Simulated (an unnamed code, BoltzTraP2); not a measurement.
# Carriers in CsCuCl2 (invented, alpha-NaFeO2 type), part 2 of 4

Aim: where do the bands of CsCuCl2 (invented, alpha-NaFeO2 type) have their extrema, how heavy are electrons and holes, and what Seebeck coefficient follows?

unnamed code; DFT PBE, scalar-relativistic, plane waves, PAW.

So far, gap on the ground-state mesh (eV): step 2 (a first look on a coarse mesh) 1.21; step 3 (relaxing cell and atoms) 1.24.

## Step 4: Relaxation

Gaps and masses hang on the geometry, which is therefore relaxed at this level first.

Input file input.yaml:

```yaml
crystal:
  lattice:
    - [2.0924544404, 1.2080789639, 7.1592467586]
    - [-2.0924544404, 1.2080789639, 7.1592467586]
    - [0.0, -2.4161584394, 7.1592466723]
  atoms:
    - { symbol: Cs, position: [1.0, 0.0, 0.0] }
    - { symbol: Cu, position: [0.5, 0.5, 0.5] }
    - { symbol: Cl, position: [0.2235812286, 0.2235812286, 0.2235812286] }
    - { symbol: Cl, position: [0.7764187714, 0.7764187714, 0.7764187714] }
kpoints:
  mp_grid: { grid: [9, 9, 9] }
hamiltonian:
  xc: pbe
scf:
  occupations: { method: gaussian, width: 0.02 }
output:
  forces: true
  stress: true
  eigenvalues: true
  write_density: true
  write_potential: true
  elf: true
  volumetric_format: npy
relax:
  adjacent_minimum: "off"
  f_tol: 0.005
  max_steps: 80
  cell: { stress_tol: 0.05 }
```

Command:

```
$ dft run input.yaml --threads 2 --pin off --max-ram 5120MiB --backend cpu --events-out ev --progress --plain --runs-dir out
```

Numbers of over 12 decimals in the logs are rounded to 6 here.

The log of the run:

```text
[...]
Crystal: 4 atoms, lattice volume = 108.585 Å³
Basis set: ecut = 420 eV, 2093 PW (Γ), FFT grids on a1−a2, a2, −a2+a3, exchange–correlation on 60×108×60 points (8 copies of the dense FFT grid, shifted against one another)
Bands: 26, of which v1, the nominal top of the filled ones, is band 21 counted from 1 (20 counted from 0)
Symmetry: 12 space group operations
[...]
k-points: 85 of 729
[...]
SCF iter   1: F=—  HF=-14458.736420 eV  |F-HF|=—  |Δ(HF+E_count)|=         —  Δρ=1.80e-3  dr2=6.82e-3  ethr=1.77e-3  ⟨swp⟩=7.0  Hψ=10461  notcnv=0
[...]
SCF iter   8: F=-14458.735456 eV  HF=-14458.735456 eV  |F-HF|=4.70e-9  |Δ(HF+E_count)|=   2.23e-7  Δρ=3.30e-6  dr2=1.18e-8  ethr=2.38e-10  ⟨swp⟩=12.4  Hψ=16197  notcnv=0
SCF 1 converged in 8 iterations: F = -14458.735456 eV  dr2 = 1.18e-8
[...]
relax step   1: F+E_penalty+E_count = -14458.73545624 eV  Δ(F+E_penalty+E_count) = +0.000e0 eV  max|allowed force component| = 2.524e-3 eV/Å  Δτ_max = 0.0000 Å  P = -0.149 GPa  Ω = 108.585 Å³  (8 SCF iters, dr2 threshold 1.00e-7 eV, accepted)
Crystal: 4 atoms, lattice volume = 108.223 Å³
Basis set: ecut = 420 eV, 2089 PW (Γ), FFT grids on a1−a2, a2, −a2+a3, exchange–correlation on 60×108×60 points (8 copies of the dense FFT grid, shifted against one another)
[...]
SCF iter   5: F=-14458.737592 eV  HF=-14458.737592 eV  |F-HF|=1.49e-8  |Δ(HF+E_count)|=   1.35e-7  Δρ=8.98e-6  dr2=1.77e-7  ethr=6.22e-10  ⟨swp⟩=7.0  Hψ=14936  notcnv=0
SCF 2 converged in 5 iterations: F = -14458.737592 eV  dr2 = 1.77e-7
relax step   2: F+E_penalty+E_count = -14458.73759183 eV  Δ(F+E_penalty+E_count) = -2.136e-3 eV  max|allowed force component| = 1.844e-2 eV/Å  Δτ_max = 0.0049 Å  P = -0.099 GPa  Ω = 108.223 Å³  energy of the carried Pulay correction = +5.197e-5 eV  (5 SCF iters, dr2 threshold 2.61e-7 eV, accepted)
Crystal: 4 atoms, lattice volume = 107.064 Å³
Basis set: ecut = 420 eV, 2041 PW (Γ), FFT grids on a1−a2, a2, −a2+a3, exchange–correlation on 60×108×60 points (8 copies of the dense FFT grid, shifted against one another)
[...]
SCF iter   7: F=-14458.737755 eV  HF=-14458.737755 eV  |F-HF|=2.29e-8  |Δ(HF+E_count)|=   3.74e-8  Δρ=6.96e-6  dr2=3.91e-8  ethr=2.26e-10  ⟨swp⟩=7.0  Hψ=14494  notcnv=0
SCF 3 converged in 7 iterations: F = -14458.737755 eV  dr2 = 3.91e-8
relax step   3: F+E_penalty+E_count = -14458.73775533 eV  Δ(F+E_penalty+E_count) = -1.635e-4 eV  max|allowed force component| = 5.966e-2 eV/Å  Δτ_max = 0.0131 Å  P = +0.133 GPa  Ω = 107.064 Å³  energy of the carried Pulay correction = +2.085e-4 eV  (7 SCF iters, dr2 threshold 9.51e-8 eV, accepted)
[...]
relax step   4: F+E_penalty+E_count = -14458.73863375 eV  Δ(F+E_penalty+E_count) = -8.784e-4 eV  max|allowed force component| = 4.713e-3 eV/Å  Δτ_max = 0.0123 Å  P = +0.004 GPa  Ω = 107.615 Å³  energy of the carried Pulay correction = +1.365e-4 eV  (6 SCF iters, dr2 threshold 2.22e-7 eV, accepted)
[...]
SCF iter   7: F=-14458.738490 eV  HF=-14458.738490 eV  |F-HF|=3.64e-10  |Δ(HF+E_count)|=   2.53e-9  Δρ=1.72e-7  dr2=1.86e-11  ethr=1.00e-12  ⟨swp⟩=5.4  Hψ=9420  notcnv=0
SCF 5 converged in 7 iterations: F = -14458.738490 eV  dr2 = 1.86e-11
relax step   5: F+E_penalty+E_count = -14458.73848950 eV  Δ(F+E_penalty+E_count) = +1.442e-4 eV  max|allowed force component| = 4.732e-3 eV/Å  Δτ_max = 0.0000 Å  P = +0.005 GPa  Ω = 107.615 Å³  stress off target by 6.99e-3 GPa  SCF on the basis re-selected at this cell (its energy is not comparable with the rows above)  (7 SCF iters)
[...]
SCF converged after 7 iterations
Free energy (F): -14458.738490 eV
[...]
Internal energy: -14458.738490 eV  (E = F + TS)
E sigma→0 (E₀):  -14458.738490 eV
Fermi energy:    7.043318 eV
[...]
--- Forces (eV/Å), atoms counted from 1 ---
  atom   1  Cs     0.00000000     0.00000000     0.00000000
  atom   2  Cu     0.00000000     0.00000000    -0.00000000
  atom   3  Cl     0.00000000     0.00000000    -0.00473186
  atom   4  Cl     0.00000000    -0.00000000     0.00473186
  max |Σ_I F_I| component: 8.67e-19 eV/Å
--- Stress (GPa, compression-positive) ---
        0.006989       0.000000      -0.000000
        0.000000       0.006989       0.000000
       -0.000000       0.000000       0.000537
  P = ⅓ Tr σ = 0.0048 GPa (0.048 kbar)
--- Band table (eV; the first three rows and the last of 85) ---
  k-point 0: bands = [... 17 lower, 5.6971, 5.7667, 6.3797, 6.3797, 7.6648, 9.3448, 10.3970, 11.1735, ... 1 higher]
  k-point 1: bands = [... 17 lower, 5.7323, 5.7966, 6.3401, 6.3633, 8.0606, 9.5391, 10.2888, 11.2980, ... 1 higher]
  k-point 2: bands = [... 17 lower, 5.7972, 5.8262, 6.2291, 6.3371, 8.8093, 9.5778, 10.4418, 11.7417, ... 1 higher]
  k-point 84: bands = [... 17 lower, 5.7335, 5.7936, 6.3231, 6.3859, 8.7367, 9.0701, 10.1135, 10.8872, ... 1 higher]
--- Relaxed structure (4 steps of the walk, 4 accepted, 1 SCFs on fresh bases) ---
[...]
cell:  # Å, volume = 107.6146 Å³
    - [2.070841, 1.195600, 7.244146]
    - [-2.070841, 1.195600, 7.244146]
    - [0, -2.391201, 7.244146]
  atoms:
    - { symbol: Cs, position: [1.0, 1.1102230246251565e-16, -5.551115123125783e-17] }
    - { symbol: Cu, position: [0.5, 0.5, 0.5] }
    - { symbol: Cl, position: [0.223773, 0.223773, 0.223773] }
    - { symbol: Cl, position: [0.776227, 0.776227, 0.776227] }
```

It took 21 s on 2 threads of Intel Xeon Platinum 8488C (Sapphire Rapids), shared host; peak memory 0.62 GiB; 40 s of CPU time.

The steps of the relaxation:

```
step  energy less that of the first step (eV)  largest force component (eV/Å)  pressure (GPa)  volume (Å³)
   1                                   0.0000                          0.0025           -0.15       108.59
   2                                  -0.0021                          0.0184           -0.10       108.22
   3                                  -0.0023                          0.0597            0.13       107.06
   4                                  -0.0032                          0.0047            0.00       107.61
  5*                                  -0.0030                          0.0047            0.00       107.61
```

Relaxation steps marked * repeat the geometry before them on a plane-wave basis chosen anew for their cell, so energy and pressure can jump there.

Forces are held to the 12 operations that the run works with; a distortion that breaks them can't arise in this run.

```
conventional cell, symmetrised  before   after  change
                         a (Å)   4.185   4.142  -1.0 %
                         b (Å)   4.185   4.142  -1.0 %
                         c (Å)  21.478  21.732  +1.2 %
              volume (Å³/atom)   27.15   26.90  -0.9 %
```

This step gave:

| Quantity | Value |
| --- | --- |
| free energy | -14458.7385 eV |
| pressure | 0.004839 GPa |
| energy per atom | -3614.6846 eV |
| volume per atom | 26.90 Å³ |
| VBM k | 0.4444, 0.4444, 0.4444 |
| gap on the ground-state mesh | 1.243 eV |
| direct gap on the ground-state mesh | 1.285 eV |

Electrostatic potential energy in the ac plane of the conventional cell at fractional y = 0.000, with atoms of Cs and Cu and Cl within 0.2 Å of it. With pseudopotentials it is smooth inside the atoms' cores, unlike the true potential.

Values in eV, 24 rows by 14 columns, each cell a mean:
```
-17 -17 -15  -6   3   6   8   8   7   5  -1 -11 -17 -17
  3   4   6   7   9   9   9   9   9   9   8   7   5   3
 10  10  10  10  10   9   8   8   9  10  10  10  10  10
 10  10  11  10  10   9   8   8   8   9  10  10  10  10
-18 -13  -1   7   9   9   9   8   9   9   9   4  -7 -16
-37 -34 -17   3   9  10  10  10  10  10   7  -5 -28 -36
  2   4   7   8   8   8   8   7   8   8   9   8   6   3
  8   8   8   7   5   3   1   1   2   4   6   7   8   8
  8   8   7   7   6   4   3   2   3   5   6   7   8   8
  9   9   9   9   9   9   8   8   8   9   9   9   9   9
  6   7   8   9  10   9   9   9   9  10  10   9   8   6
-33 -29 -14   3   8  10  10  10  10   9   7  -4 -23 -32
-27 -22  -8   4   9  10  10  10  10   9   7   0 -16 -25
  8   8   9  10  10   9   9   8   9  10  10   9   9   8
  9   9   9   9   9   8   8   8   8   8   9   9   9   9
  8   8   7   6   5   3   1   1   2   4   6   7   7   8
  9   8   8   7   6   4   2   2   3   5   6   7   8   8
 -6  -2   5   8   9   9   8   8   8   9   9   7   2  -4
-38 -37 -19   2   9  10  10  10  10  10   7  -6 -30 -38
 -9  -4   4   8   9   9   8   8   8   9   9   7   0  -7
 11  11  11  10  10   9   8   8   8   9  10  11  11  11
 10  10  10  10  10   9   9   8   9  10  10  10  10  10
 -2   0   3   6   8   9   9   9   9   8   7   5   1  -1
-17 -18 -18  -9   1   6   7   7   7   4  -3 -14 -18 -17
```
Columns run along a (4.1 Å; values clipped at the 3rd and 97th percentile), rows up along c (21.7 Å), edges of the conventional cell, whose origin can differ from the input's. Atoms in or near the plane, at fractional coordinates: Cs at (0.00, 0.00), Cu at (0.00, 0.50), Cl at (0.00, 0.22), Cl at (0.00, 0.78).

Valence density in the ac plane of the conventional cell at fractional y = 0.000, with atoms of Cs and Cu and Cl within 0.2 Å of it. It is the smooth field of the valence electrons, not physical close to the nuclei.

Ten steps, logarithmic in the rise over the least value, from '_' (0 e/Å³) to '@' (26 e/Å³), each cell a mean:
```
::----::..__________..::----
....______________________..
__________........__________
____________....____________
----::..____________..::----
--==--::..__________..--==--
::::..________________....::
__________........__________
__________........__________
____________________________
..__________......________..
@@##==..____________..::**@@
%%**--..______________::++%%
____________......__________
____________________________
__________........__________
__________........__________
--::....______________..::::
::==--::..__________..--==--
--::::..____________....::--
____________......__________
____________......__________
......__________________....
::----::..__________::----::
```
Columns run along a (4.1 Å), rows up along c (21.7 Å), edges of the conventional cell, whose origin can differ from the input's. Atoms in or near the plane, at fractional coordinates: Cs at (0.00, 0.00), Cu at (0.00, 0.50), Cl at (0.00, 0.22), Cl at (0.00, 0.78).

ELF in the ac plane of the conventional cell at fractional y = 0.000, with atoms of Cs and Cu and Cl within 0.2 Å of it. It is the smooth field of the valence electrons, not physical close to the nuclei.

Values, 24 rows by 14 columns, each cell a mean:
```
0.53 0.66 0.81 0.78 0.56 0.24 0.05 0.03 0.10 0.38 0.68 0.83 0.77 0.58
0.48 0.42 0.30 0.18 0.14 0.22 0.33 0.37 0.28 0.17 0.13 0.22 0.35 0.45
0.01 0.02 0.05 0.15 0.32 0.48 0.57 0.59 0.54 0.41 0.22 0.08 0.02 0.01
0.24 0.19 0.12 0.09 0.11 0.15 0.17 0.17 0.16 0.12 0.09 0.10 0.16 0.22
0.77 0.79 0.74 0.55 0.28 0.11 0.08 0.08 0.09 0.17 0.40 0.65 0.77 0.78
0.56 0.74 0.84 0.79 0.56 0.22 0.06 0.04 0.11 0.37 0.69 0.84 0.82 0.65
0.74 0.68 0.54 0.35 0.18 0.12 0.15 0.16 0.13 0.12 0.24 0.44 0.62 0.72
0.10 0.07 0.08 0.18 0.40 0.61 0.73 0.75 0.69 0.53 0.28 0.10 0.06 0.09
0.01 0.01 0.05 0.17 0.34 0.47 0.55 0.56 0.52 0.42 0.26 0.10 0.02 0.01
0.02 0.02 0.03 0.07 0.12 0.18 0.22 0.23 0.21 0.16 0.10 0.05 0.03 0.02
0.12 0.10 0.09 0.14 0.29 0.50 0.61 0.63 0.57 0.41 0.22 0.11 0.10 0.11
0.52 0.36 0.19 0.11 0.11 0.16 0.22 0.23 0.20 0.14 0.10 0.14 0.25 0.46
0.40 0.29 0.17 0.11 0.14 0.23 0.31 0.33 0.28 0.18 0.11 0.13 0.21 0.35
0.10 0.09 0.09 0.15 0.31 0.49 0.59 0.61 0.56 0.41 0.22 0.10 0.08 0.09
0.02 0.02 0.03 0.05 0.10 0.15 0.18 0.19 0.17 0.12 0.07 0.04 0.02 0.02
0.01 0.01 0.05 0.21 0.42 0.58 0.66 0.67 0.63 0.52 0.33 0.13 0.03 0.01
0.19 0.14 0.09 0.13 0.31 0.52 0.65 0.68 0.60 0.43 0.23 0.11 0.11 0.17
0.80 0.77 0.67 0.47 0.24 0.10 0.08 0.09 0.09 0.16 0.35 0.57 0.72 0.79
0.53 0.73 0.84 0.79 0.56 0.23 0.07 0.05 0.11 0.37 0.69 0.84 0.81 0.63
0.76 0.74 0.64 0.43 0.21 0.10 0.08 0.08 0.08 0.13 0.30 0.54 0.70 0.76
0.13 0.10 0.07 0.08 0.13 0.19 0.23 0.24 0.22 0.17 0.11 0.07 0.08 0.12
0.02 0.02 0.04 0.13 0.30 0.49 0.60 0.62 0.56 0.42 0.23 0.08 0.03 0.02
0.63 0.57 0.44 0.26 0.14 0.15 0.23 0.26 0.20 0.14 0.19 0.35 0.50 0.60
0.37 0.55 0.81 0.84 0.65 0.30 0.05 0.02 0.14 0.47 0.76 0.85 0.70 0.43
```
Columns run along a (4.1 Å), rows up along c (21.7 Å), edges of the conventional cell, whose origin can differ from the input's. Atoms in or near the plane, at fractional coordinates: Cs at (0.00, 0.00), Cu at (0.00, 0.50), Cl at (0.00, 0.22), Cl at (0.00, 0.78).

## Step 5: Tight relaxation

The runs that follow take small differences, which need a base closer to rest than an ordinary relaxation gives.

Input file input.yaml:

```yaml
crystal:
  lattice:
    - [2.0708409627, 1.1956004148, 7.2441463138]
    - [-2.0708409627, 1.1956004148, 7.2441463138]
    - [0.0, -2.3912013471, 7.2441462284]
  atoms:
    - { symbol: Cs, position: [1.0, 0.0, 0.0] }
    - { symbol: Cu, position: [0.5, 0.5, 0.5] }
    - { symbol: Cl, position: [0.2237726092, 0.2237726092, 0.2237726092] }
    - { symbol: Cl, position: [0.7762273908, 0.7762273908, 0.7762273908] }
kpoints:
  mp_grid: { grid: [9, 9, 9] }
hamiltonian:
  xc: pbe
scf:
  occupations: { method: fixed }
output:
  forces: true
  stress: true
  eigenvalues: true
relax:
  adjacent_minimum: "off"
  f_tol: 0.001
  max_steps: 60
  cell: { stress_tol: 0.01 }
```

The log of the run:

```text
[...]
Crystal: 4 atoms, lattice volume = 107.615 Å³
Basis set: ecut = 420 eV, 2083 PW (Γ), FFT grids on a1−a3, a2−a3, a3, exchange–correlation on 60×60×108 points (8 copies of the dense FFT grid, shifted against one another)
Bands: 26, of which v1, the nominal top of the filled ones, is band 21 counted from 1 (20 counted from 0)
Symmetry: 12 space group operations
[...]
--- Relaxed structure (3 steps of the walk, 3 accepted, 1 SCFs on fresh bases) ---
[...]
cell:  # Å, volume = 107.6311 Å³
    - [2.071148, 1.195777, 7.243112]
    - [-2.071148, 1.195777, 7.243112]
    - [0, -2.391555, 7.243112]
  atoms:
    - { symbol: Cs, position: [1.0, -5.551115123125783e-17, 0.0] }
    - { symbol: Cu, position: [0.500000, 0.500000, 0.5] }
    - { symbol: Cl, position: [0.223725, 0.223725, 0.223725] }
    - { symbol: Cl, position: [0.776275, 0.776275, 0.776275] }
[key lines of the parts left out:]
SCF converged after 9 iterations
Free energy (F): -14458.738494 eV
Fermi energy:    6.420920 eV
P = ⅓ Tr σ = 0.0014 GPa (0.014 kbar)
```

Wall time 16 s (2 threads); peak memory 0.59 GiB.

Little changed from the start: no atom moved by 0.005 Å and no cell edge by 0.1 %.

This step gave:

| Item | Value |
| --- | --- |
| pressure | 0.001367 GPa |
| volume per atom | 26.91 Å³ |
| gap on the ground-state mesh | 1.242 eV |
| direct gap on the ground-state mesh | 1.284 eV |

## Step 6: Bands over the whole zone

Transport needs the bands over the whole zone. They are solved at fixed density on 18×18×18 points, with empty bands.

Input file input.yaml:

```yaml
crystal:
  lattice:
    - [2.0711475054, 1.1957773973, 7.2431120733]
    - [-2.0711475054, 1.1957773973, 7.2431120733]
    - [0.0, -2.391555312, 7.2431119879]
  atoms:
    - { symbol: Cs, position: [1.0, 0.0, 0.0] }
    - { symbol: Cu, position: [0.5, 0.5, 0.5] }
    - { symbol: Cl, position: [0.223725104, 0.223725104, 0.223725104] }
    - { symbol: Cl, position: [0.776274896, 0.776274896, 0.776274896] }
kpoints:
  mp_grid: { grid: [9, 9, 9] }
  band_path:
    path:
      - [[0.0, 0.0, 0.0], [0.5, 0.5, 0.5], [0.81516316, 0.18483684, 0.5]]
      - [[0.5, -0.18483684, 0.18483684], [0.5, 0.0, 0.0], [0.0, 0.0, 0.0], [0.34241842, -0.34241842, 0.0]]
      - [[0.65758158, 0.0, 0.34241842], [0.5, 0.0, 0.5], [0.0, 0.0, 0.0]]
    npoints: 8
hamiltonian:
  xc: pbe
scf:
  occupations: { method: gaussian, width: 0.01 }
  n_extra_bands: 10
output:
  eigenvalues: true
  boltztrap: { nscf_kmesh: [18, 18, 18] }
checkpoint:
  read: start.run
  write: ck
  compress: false
  write_wavefunctions: false
  write_every: 100000
```

The log of the run:

```text
Warning: checkpoint.read: basis.xc_grid differs: saved 2, current 1 (points along each axis for each point of the dense box; where the key is left out runs that use forces, runs that use the stress, dielectric runs by a finite field, finite-displacement phonons, runs of phonons.displacement_patterns under a GGA or a meta-GGA, phonons by method: dfpt, dielectric runs by the response, runs on support functions, runs on [...]
[...]
Crystal: 4 atoms, lattice volume = 107.631 Å³
Basis set: ecut = 420 eV, 2083 PW (Γ), FFT grids on a1−a3, a2−a3, a3
Bands: 31, of which v1, the nominal top of the filled ones, is band 21 counted from 1 (20 counted from 0)
Symmetry: 12 space group operations
[...]
k-points: 85 of 729
[...]
SCF iter   3: F=-14458.738502 eV  HF=-14458.738502 eV  |F-HF|=4.37e-11  |Δ(HF+E_count)|=  4.55e-11  Δρ=1.90e-7  dr2=6.76e-11  ethr=1.00e-12  ⟨swp⟩=1.0  Hψ=6007  notcnv=0
SCF 1 converged in 3 iterations: F = -14458.738502 eV  dr2 = 6.76e-11
[...]
NSCF: frozen V_eff on 59 k-points
[...]
SCF converged after 3 iterations
Free energy (F): -14458.738502 eV
[...]
Internal energy: -14458.738502 eV  (E = F + TS)
E sigma→0 (E₀):  -14458.738502 eV
Fermi energy:    7.042028 eV
[...]
--- Band table (eV; the first three rows and the last of 85) ---
  k-point 0: bands = [... 17 lower, 5.6955, 5.7654, 6.3793, 6.3793, 7.6630, 9.3429, 10.3956, 11.1712, ... 6 higher]
  k-point 1: bands = [... 17 lower, 5.7307, 5.7952, 6.3395, 6.3628, 8.0589, 9.5371, 10.2866, 11.2967, ... 6 higher]
  k-point 2: bands = [... 17 lower, 5.7957, 5.8247, 6.2281, 6.3365, 8.8080, 9.5759, 10.4390, 11.7392, ... 6 higher]
  k-point 84: bands = [... 17 lower, 5.7320, 5.7922, 6.3225, 6.3854, 8.7355, 9.0670, 10.1120, 10.8854, ... 6 higher]
```

Run time: 19 s. Hardware: 2 threads; peak memory 1.1 GiB; 37 s of CPU time.

The electronic bands at the labelled points (eV, zero at the Fermi level of the run; v1 is the highest filled band, c1 the lowest empty one):

```
     point     v4     v3     v2     v1    c1    c2    c3    c4
         Γ  -1.35  -1.28  -0.66  -0.66  0.62  2.30  3.35  4.13
   halfway  -1.34  -1.28  -0.64  -0.64  1.00  2.13  3.12  4.18
         T  -1.34  -1.27  -0.62  -0.62  1.65  1.78  2.78  4.23
   halfway  -1.25  -1.22  -0.85  -0.72  2.14  2.83  3.08  4.03
        H2  -1.18  -1.18  -0.84  -0.80  2.89  3.49  3.72  4.84
jump to H0  -1.18  -1.18  -0.84  -0.80  2.89  3.49  3.72  4.84
   halfway  -1.21  -1.20  -0.84  -0.81  2.53  2.74  4.22  4.59
         L  -1.26  -1.21  -0.81  -0.69  1.82  2.65  3.56  5.45
   halfway  -1.23  -1.22  -0.84  -0.71  1.91  2.44  3.59  4.69
         Γ  -1.35  -1.28  -0.66  -0.66  0.62  2.30  3.35  4.13
   halfway  -1.23  -1.22  -0.83  -0.79  2.26  2.78  3.33  4.58
        S0  -1.18  -1.18  -0.85  -0.80  2.88  3.56  3.68  4.92
jump to S2  -1.18  -1.18  -0.85  -0.80  2.88  3.56  3.68  4.92
   halfway  -1.23  -1.20  -0.86  -0.74  2.30  2.71  4.33  4.75
         F  -1.27  -1.21  -0.88  -0.73  1.80  2.36  4.25  4.86
   halfway  -1.24  -1.22  -0.79  -0.69  2.06  2.62  3.26  4.37
         Γ  -1.35  -1.28  -0.66  -0.66  0.62  2.30  3.35  4.13
```

On this path the gap is indirect, 1.24 eV, with the valence top at T and the conduction bottom at Γ. The least direct gap is 1.28 eV.

(Continued in part 3 of 4.)

[Launcher and loader lines and one remark on files are left out of these logs.]

[Logs are printed without paths, hosts, clocks, repeated set-up lines and the standing remarks that a program may print on its own settings, such as how far it seeks lower states.]

[Hosts, paths, dates, database ids (printed as entryN), source tags and the programs' standing remarks are cut or masked in the printed files.]
